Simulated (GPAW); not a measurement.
# Core-hole calculation of the As K edge in zinc-blende (GaAs)₁₋ₓ(InAs)ₓ at x = 1

What does the As K edge look like in zinc-blende (GaAs)₁₋ₓ(InAs)ₓ at x = 1?

Main program and level: GPAW 26.7.0; X-ray absorption from dipole matrix elements to empty bands, plane-wave PAW PBE.

### 1. Set-up

Symmetry: F-43m, No. 216, cubic system. Conventional cell: a = 6.058 Å, b = 6.058 Å, c = 6.058 Å, α = 90.00°, β = 90.00°, γ = 90.00°. Nearest to In lie 4 As at 2.62 Å. Nearest to As lie 4 In at 2.62 Å. 16-atom zinc-blende cell, 8 of 8 Ga sites taken by In at random, lattice constants typed for the ends and interpolated (Vegard). Farther neighbours are not listed.

As a file:

```xyz
16
Lattice="0.0000 6.0580 6.0580 6.0580 0.0000 6.0580 6.0580 6.0580 0.0000" Properties=species:S:1:pos:R:3 pbc="T T T"
In    0.0000    0.0000    0.0000
As    1.5145    1.5145    1.5145
In    3.0290    3.0290    0.0000
As    4.5435    4.5435    1.5145
In    3.0290    0.0000    3.0290
As    4.5435    1.5145    4.5435
In    6.0580    3.0290    3.0290
As    7.5725    4.5435    4.5435
In    0.0000    3.0290    3.0290
As    1.5145    4.5435    4.5435
In    3.0290    6.0580    3.0290
As    4.5435    7.5725    4.5435
In    3.0290    3.0290    6.0580
As    4.5435    4.5435    7.5725
In    6.0580    6.0580    6.0580
As    7.5725    7.5725    7.5725
```

### 2. Ground state of the crystal

A plain self-consistent run shows whether there is a gap, which decides the set-up of the core-hole run.

scf.py reads:

```python
import numpy as np
from ase import Atoms
from ase.parallel import parprint, paropen
from gpaw import GPAW, PW, FermiDirac, Mixer, MixerDif, setup_paths
from gpaw.test import gen
setup_paths.insert(0, '.')
gen('As', name='nch1s', xcname='PBE', corehole=(1, 0, 0), write_xml=True)
from gpaw.mpi import world
world.barrier()

atoms = Atoms('InAsInAsInAsInAsInAsInAsInAsInAs',
    cell=[[0, 6.058, 6.058],
     [6.058, 0, 6.058],
     [6.058, 6.058, 0]],
    scaled_positions=[[0, 0, 0],
     [0.125, 0.125, 0.125],
     [0, 0, 0.5],
     [0.125, 0.125, 0.625],
     [0, 0.5, 0],
     [0.125, 0.625, 0.125],
     [0, 0.5, 0.5],
     [0.125, 0.625, 0.625],
     [0.5, 0, 0],
     [0.625, 0.125, 0.125],
     [0.5, 0, 0.5],
     [0.625, 0.125, 0.625],
     [0.5, 0.5, 0],
     [0.625, 0.625, 0.125],
     [0.5, 0.5, 0.5],
     [0.625, 0.625, 0.625]],
    pbc=True)
atoms.calc = calc = GPAW(legacy_gpaw=True, mode=PW(400, force_complex_dtype=True), xc='PBE', setups={1: 'nch1s'},
    kpts={'size': (4, 4, 4), 'gamma': True}, occupations=FermiDirac(0.05),
    charge=0, mixer=Mixer(0.1, 5, 50), maxiter=150,
    convergence={'density': 0.0001, 'eigenstates': 1e-6}, txt='scf.txt')
energy = atoms.get_potential_energy() + calc.get_reference_energy()
ef = calc.get_fermi_level()
out = dict(energy=energy, fermi=ef, forces=atoms.get_forces().tolist())
parprint(f'all-electron energy {energy:.4f} eV, Fermi level {ef:.4f} eV')
ev = np.array([[calc.get_eigenvalues(k, s) for k in range(len(calc.get_ibz_k_points()))] for s in range(calc.get_number_of_spins())])
out['homo'], out['lumo'], out['counts'] = ev[ev < ef].max(), ev[ev > ef].min(), sorted(set((ev < ef).sum((0, 2)).tolist()))
out['filled'] = (ev[:, 0] < ef).sum(1).tolist()
import json
with paropen('out.json', 'w') as f:
    json.dump(out, f)
```

Launch:

```console
OMP_NUM_THREADS=1 mpirun -n 4 gpaw python scf.py
```

Numbers of over 12 decimals in the logs are rounded to 6 here.

Output:

```text
Input parameters:
  convergence: {density: 0.0001,
                eigenstates: 1e-06}
  kpts: {gamma: True,
         size: (4, 4, 4)}
  maxiter: 150
  mixer: {backend: pulay,
          beta: 0.1,
          method: separate,
          nmaxold: 5,
          weight: 50}
  mode: {ecut: 400.0,
         force_complex_dtype: True,
         name: pw}
  occupations: {fixmagmom: False,
                name: fermi-dirac,
                width: 0.05}
  setups: {1: nch1s}
  xc: PBE

Initialize ...

[... PAW data sets ...]

Reference energy: -1771827.146892  # eV

Spin-paired calculation

[... convergence settings ...]
Symmetries present (total): 6
  [... symmetry matrices ...]

64 k-points: 4 x 4 x 4 Monkhorst-Pack grid + [1/8,1/8,1/8]
13 k-points in the irreducible part of the Brillouin zone
       k-points in crystal coordinates                weights
   0:     0.00000000    0.00000000    0.00000000          1/64
   1:     0.25000000    0.00000000   -0.25000000          6/64
   2:     0.25000000    0.00000000    0.00000000          6/64
   3:     0.25000000    0.25000000   -0.25000000          6/64
   4:     0.25000000    0.25000000    0.00000000          6/64
   5:     0.25000000    0.25000000    0.25000000          2/64
   6:     0.50000000    0.00000000    0.00000000          3/64
   7:     0.50000000    0.25000000   -0.25000000          6/64
   8:     0.50000000    0.25000000    0.00000000         12/64
   9:     0.50000000    0.25000000    0.25000000          6/64
          ...
  12:     0.50000000    0.50000000    0.50000000          1/64

Wave functions: Plane wave expansion
  Cutoff energy: 400.000 eV
  Number of coefficients (min, max): 7991, 8144
  Pulay-stress correction: 0.000000 eV/Ang^3 (de/decut=0.000000)
  Using FFTW library
  Wavefunction extrapolation:
    Improved wavefunction reuse through dual PAW basis

Occupation numbers: Fermi-Dirac:
  width: 0.0500  # eV

Eigensolver
   Davidson(niter=2)

Densities:
  Coarse grid: 40*40*40 grid
  Fine grid: 80*80*80 grid
  Total Charge: 0.000000

Density mixing:
  Method: separate
  Backend: pulay
  Linear mixing parameter: 0.1
  old densities: 5
  Width of damping distribution: 1.1
  Damping of long wavelength oscillations: 50

[... Hamiltonian set-up ...]
Number of atoms: 16
Number of atomic orbitals: 104
Number of bands in calculation: 91
Number of valence electrons: 144
Bands to converge: occupied

... initialized

Initializing position-dependent things.

Density initialized from atomic densities
Creating initial wave functions:
  91 bands from LCAO basis set

                              As
                     As
                         In
                       As
                In
             As             As
                  In
                   As
         In             In
                     As
              In
            As
                In
       In

Atomic positions and initial magnetic moments

Positions:
   0 In     0.000000    0.000000    0.000000    ( 0.0000,  0.0000,  0.0000)
   1 As     1.514500    1.514500    1.514500    ( 0.0000,  0.0000,  0.0000)
   2 In     3.029000    3.029000    0.000000    ( 0.0000,  0.0000,  0.0000)
   3 As     4.543500    4.543500    1.514500    ( 0.0000,  0.0000,  0.0000)
   4 In     3.029000    0.000000    3.029000    ( 0.0000,  0.0000,  0.0000)
   5 As     4.543500    1.514500    4.543500    ( 0.0000,  0.0000,  0.0000)
   6 In     6.058000    3.029000    3.029000    ( 0.0000,  0.0000,  0.0000)
[...]
13 As     4.543500    4.543500    7.572500    ( 0.0000,  0.0000,  0.0000)
  14 In     6.058000    6.058000    6.058000    ( 0.0000,  0.0000,  0.0000)
  15 As     7.572500    7.572500    7.572500    ( 0.0000,  0.0000,  0.0000)

Unit cell:
           periodic     x           y           z      points  spacing
  1. axis:    yes    0.000000    6.058000    6.058000    40     0.1749
  2. axis:    yes    6.058000    0.000000    6.058000    40     0.1749
  3. axis:    yes    6.058000    6.058000    0.000000    40     0.1749

  Lengths:   8.567306   8.567306   8.567306
  Angles:   60.000000  60.000000  60.000000

Effective grid spacing dv^(1/3) = 0.1908

iter:   1   -63.901598
iter:   2   -63.227643   -2.14  -1.16
iter:   3   -62.208475   -1.75  -1.23
iter:   4   -62.198331   -3.27  -1.60
iter:   5   -62.201873c  -2.96  -1.74
iter:   6   -62.190155c  -3.61  -2.68
iter:   7   -62.189216c  -4.66  -2.54
iter:   8   -62.188462c  -4.97  -2.94
iter:   9   -62.188572c  -5.96  -3.27
iter:  10   -62.188561c  -6.16c -3.37
iter:  11   -62.188550c  -6.59c -3.89
iter:  12   -62.188550c  -7.73c -4.41c

Converged after 12 iterations.

Dipole moment: (-24.908295, -24.908295, -24.908295) |e|*Ang

Energy contributions relative to reference atoms: (reference = -1771827.146892)

Kinetic:       +219.179387
Potential:     -202.562049
External:        +0.000000
XC:             -81.337196
Entropy (-ST):   -0.004358
Local:           +2.533487
SIC:             +0.000000
--------------------------
Free energy:    -62.190730
Extrapolated:   -62.188550

Showing only first 2 kpts
 Kpt  Band  Eigenvalues  Occupancy
  0    70      4.79259    1.44551
  0    71      4.79259    1.44548
  0    72      4.79259    1.44548
  0    73      5.73554    0.00000

  1    70      3.69462    2.00000
  1    71      4.54804    1.99425
  1    72      6.58227    0.00000
  1    73      6.81687    0.00000

Fermi level: 4.84049

No gap
No difference between direct/indirect transitions

Forces in eV/Ang:
  0 In    0.00003    0.00003    0.00003
  1 As   -0.00009   -0.00009   -0.00009
  2 In   -0.00016   -0.00016    0.00002
  3 As   -0.00001   -0.00001   -0.00010
  4 In   -0.00016    0.00002   -0.00016
  5 As   -0.00001   -0.00010   -0.00001
  6 In    0.00004   -0.00016   -0.00016
[...]
13 As   -0.00002   -0.00002   -0.00007
 14 In    0.00002    0.00002    0.00002
 15 As   -0.00009   -0.00009   -0.00009
Scalar-relativistic atomic PBE calculation for As (Arsenic, Z=33)
Core hole in 1s state (1s occupation: 2.0)
600 radial gridpoints.
|------------------------------------------------|
|------------------------------------------------|
[... the atom generator's iteration count ...]

Energy contributions:
-------------------------
Kinetic:    +2302.762658
XC:           -83.595879
Potential:  -4479.359419
-------------------------
Total:      -2260.192640

state      eigenvalue         ekin         rmax
-----------------------------------------------
1s^2.0 :  -430.411635   551.249601        0.030
2s^2.0 :   -54.613586   106.674080        0.170
2p^6.0 :   -47.910665   103.785672        0.136
3s^2.0 :    -6.990179    24.693859        0.522
3p^6.0 :    -4.913004    22.195959        0.521
3d^10.0:    -1.493755    17.032069        0.477
4s^2.0 :    -0.532368     3.019714        1.617
4p^3.0 :    -0.190938     1.759224        1.985
-----------------------------------------------
(units: Bohr and Hartree)

Generating PAW setup
Kinetic energy of the core from tauc = 2318.288972328952
Cutoffs:
rc(s)=2.000
rc(p)=2.000
rc(d)=2.000
rc(vbar)=1.800
rc(comp)=2.000
rc(nct)=2.000

Kinetic energy of the core states: 2291.445558
Charge: 0.0
Core electrons: 28.0
Valence electrons: 5.0
Pseudo-core charge: 1.207321
Shape function alpha=2.500
Pseudo-electron charge 6.663542
state    eigenvalue         norm
--------------------------------
4s(2) :    -0.532368     1.194216
*s    :     0.467632
4p(3) :    -0.190938     1.022597
*p    :     0.809062
*d    :     0.000000
--------------------------------

Diagonalizing with gridspacing h=0.050

state   all-electron     PAW
-------------------------------
4s:      -0.532368    -0.532674
4p:      -0.190938    -0.191179
*d:                    0.035724
*f:                    0.070513
-------------------------------
all-electron energy -1771889.3354 eV, Fermi level 4.8405 eV
```

Wall time 2.1 min (4 MPI ranks of Arm Neoverse N1, shared host); peak memory 0.38 GiB.

The mesh shows no gap, so the system is treated as a metal and the core electron is put at the Fermi level (neutral cell).

### 3. Reference energy of the cell

The photon energy needs a difference of total energies, so the cell and mesh of the coming hole run are first run without a hole.

Edit scf.py of step 2 so:

```diff
@@ -32,3 +32,3 @@
 atoms.calc = calc = GPAW(legacy_gpaw=True, mode=PW(400, force_complex_dtype=True), xc='PBE', setups={1: 'nch1s'},
-    kpts={'size': (4, 4, 4), 'gamma': True}, occupations=FermiDirac(0.05),
+    kpts={'size': (3, 3, 3), 'gamma': True}, occupations=FermiDirac(0.1),
     charge=0, mixer=Mixer(0.1, 5, 50), maxiter=150,
```

Output:

```text
Input parameters:
  convergence: {density: 0.0001,
                eigenstates: 1e-06}
  kpts: {gamma: True,
         size: (3, 3, 3)}
  maxiter: 150
  mixer: {backend: pulay,
          beta: 0.1,
          method: separate,
          nmaxold: 5,
          weight: 50}
  mode: {ecut: 400.0,
         force_complex_dtype: True,
         name: pw}
  occupations: {fixmagmom: False,
                name: fermi-dirac,
[...]
4s(2) :    -0.532368     1.194216
*s    :     0.467632
4p(3) :    -0.190938     1.022597
*p    :     0.809062
*d    :     0.000000
--------------------------------

Diagonalizing with gridspacing h=0.050

state   all-electron     PAW
-------------------------------
4s:      -0.532368    -0.532674
4p:      -0.190938    -0.191179
*d:                    0.035724
*f:                    0.070513
-------------------------------
all-electron energy -1771889.2139 eV, Fermi level 4.9147 eV
[key lines of the parts left out:]
Converged after 12 iterations.
Dipole moment: (-24.879512, -24.879512, -24.879512) |e|*Ang
Free energy:    -62.078933
Fermi level: 4.91473
```

Elapsed: 56 s, on 4 MPI ranks; peak memory 0.28 GiB.

Reference energy: -1771889.214 eV with the cores included.

(Part 1 of 2 ends here.)

[Banner, clock and machine lines of the logs are left out without a mark of their own.]

[Logs are printed without paths, hosts, clocks, repeated set-up lines and the standing remarks that a program may print on its own settings, such as how far it seeks lower states.]

[Hosts, paths, dates, database ids (printed as entryN), source tags and the programs' standing remarks are cut or masked in the printed files.]

[Lists of maxima count a maximum above −3 eV only where it reaches 4 % of the highest in the window and stands out from its surroundings by 2 % of it (1.5 % where it reaches 55 %); shoulders and weaker maxima are passed over, and of the rest the first, up to two pre-edge ones and the few strongest are named.]
